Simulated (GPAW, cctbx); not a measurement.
## What do these deviations say about the bonding?

BaPbO3, Pm-3m (no. 221), a = 4.3475 Å, b = 4.3475 Å, c = 4.3475 Å, α = 90.00°, β = 90.00°, γ = 90.00°.

| atom | mult. | x | y | z |
| --- | --- | --- | --- | --- |
| Pb1 | 1 | 1/2 | 1/2 | 1/2 |
| Ba1 | 1 | 0 | 0 | 0 |
| O1 | 3 | 0 | 1/2 | 1/2 |

The structure was built from the perovskite structure type, with a starting volume within about 10 % of a database entry's, and then relaxed; it need not be the stable form.

Absolute values of the static structure factors of the conventional cell from DFT (PBE, GPAW) against free spherical atoms, in electrons:

| hkl | d (Å) | free atoms | crystal |
| --- | --- | --- | --- |
| 010 | 4.348 | 33.20 | 33.22 |
| 011 | 3.074 | 113.36 | 112.90 |
| 111 | 2.510 | 8.12 | 7.25 |
| 020 | 2.174 | 125.07 | 125.72 |
| 021 | 1.944 | 28.57 | 28.86 |
| 121 | 1.775 | 98.37 | 98.45 |
| 022 | 1.537 | 108.44 | 108.52 |
| 122 | 1.449 | 25.69 | 25.81 |
| 030 | 1.449 | 25.69 | 25.73 |
| 031 | 1.375 | 89.27 | 89.31 |

**Question.** Which way does charge move, and which reflections show it best?

Project each element's phase sum on the total phase. At low angle |F| should rise if density moves to atoms that scatter in phase and fall if it moves to atoms that scatter against it.

| hkl | Pb in phase | Ba in phase | O in phase | change (e) | (%) |
| --- | --- | --- | --- | --- | --- |
| 010 | +1.0 | -1.0 | +1.0 | +0.02 | 0.0 |
| 011 | +1.0 | +1.0 | -1.0 | -0.47 | -0.4 |
| 111 | +1.0 | -1.0 | -3.0 | -0.88 | -10.8 |
| 020 | +1.0 | +1.0 | +3.0 | +0.65 | +0.5 |
| 021 | +1.0 | -1.0 | +1.0 | +0.29 | +1.0 |
| 121 | +1.0 | +1.0 | -1.0 | +0.08 | +0.1 |
| 022 | +1.0 | +1.0 | +3.0 | +0.07 | +0.1 |
| 122 | +1.0 | -1.0 | +1.0 | +0.12 | +0.4 |

Low-angle reflections that set elements apart and change by more than 0.05 e: 011, 111, 021 and 121. The real-space density gives Voronoi charges Pb +0.58, Ba +0.21, O -0.27 e. The signs that these charges predict hold for 011 and 111 and fail for 021 and 121, so the simple rule can't give the direction here. The reflections see the density near the nuclei and the atoms' change of size and shape; Voronoi cells count what crosses the midplanes.

What the underlying runs cost (BaPbO3), on shared hosts:

| program | run | level | atoms | k-mesh | cutoff | hardware | wall time |
| --- | --- | --- | --- | --- | --- | --- | --- |
| GPAW | relaxation | PBE | 5 | 3×3×3 | 900 eV | 4 MPI ranks of Intel Xeon Platinum 8375C at 2.90GHz (Ice Lake) | 20 s |
| GPAW | SCF and density | PBE | 5 | 4×4×4 | 550 eV | 4 MPI ranks of Intel Xeon Platinum 8375C at 2.90GHz (Ice Lake) | 7.6 s |
| cctbx | structure factors | – | – | – | – | 1 thread of Intel Xeon Platinum 8375C at 2.90GHz (Ice Lake) | 0.22 s |

Each time is that of one step. Some steps read the files of earlier runs, which need not all be listed here.
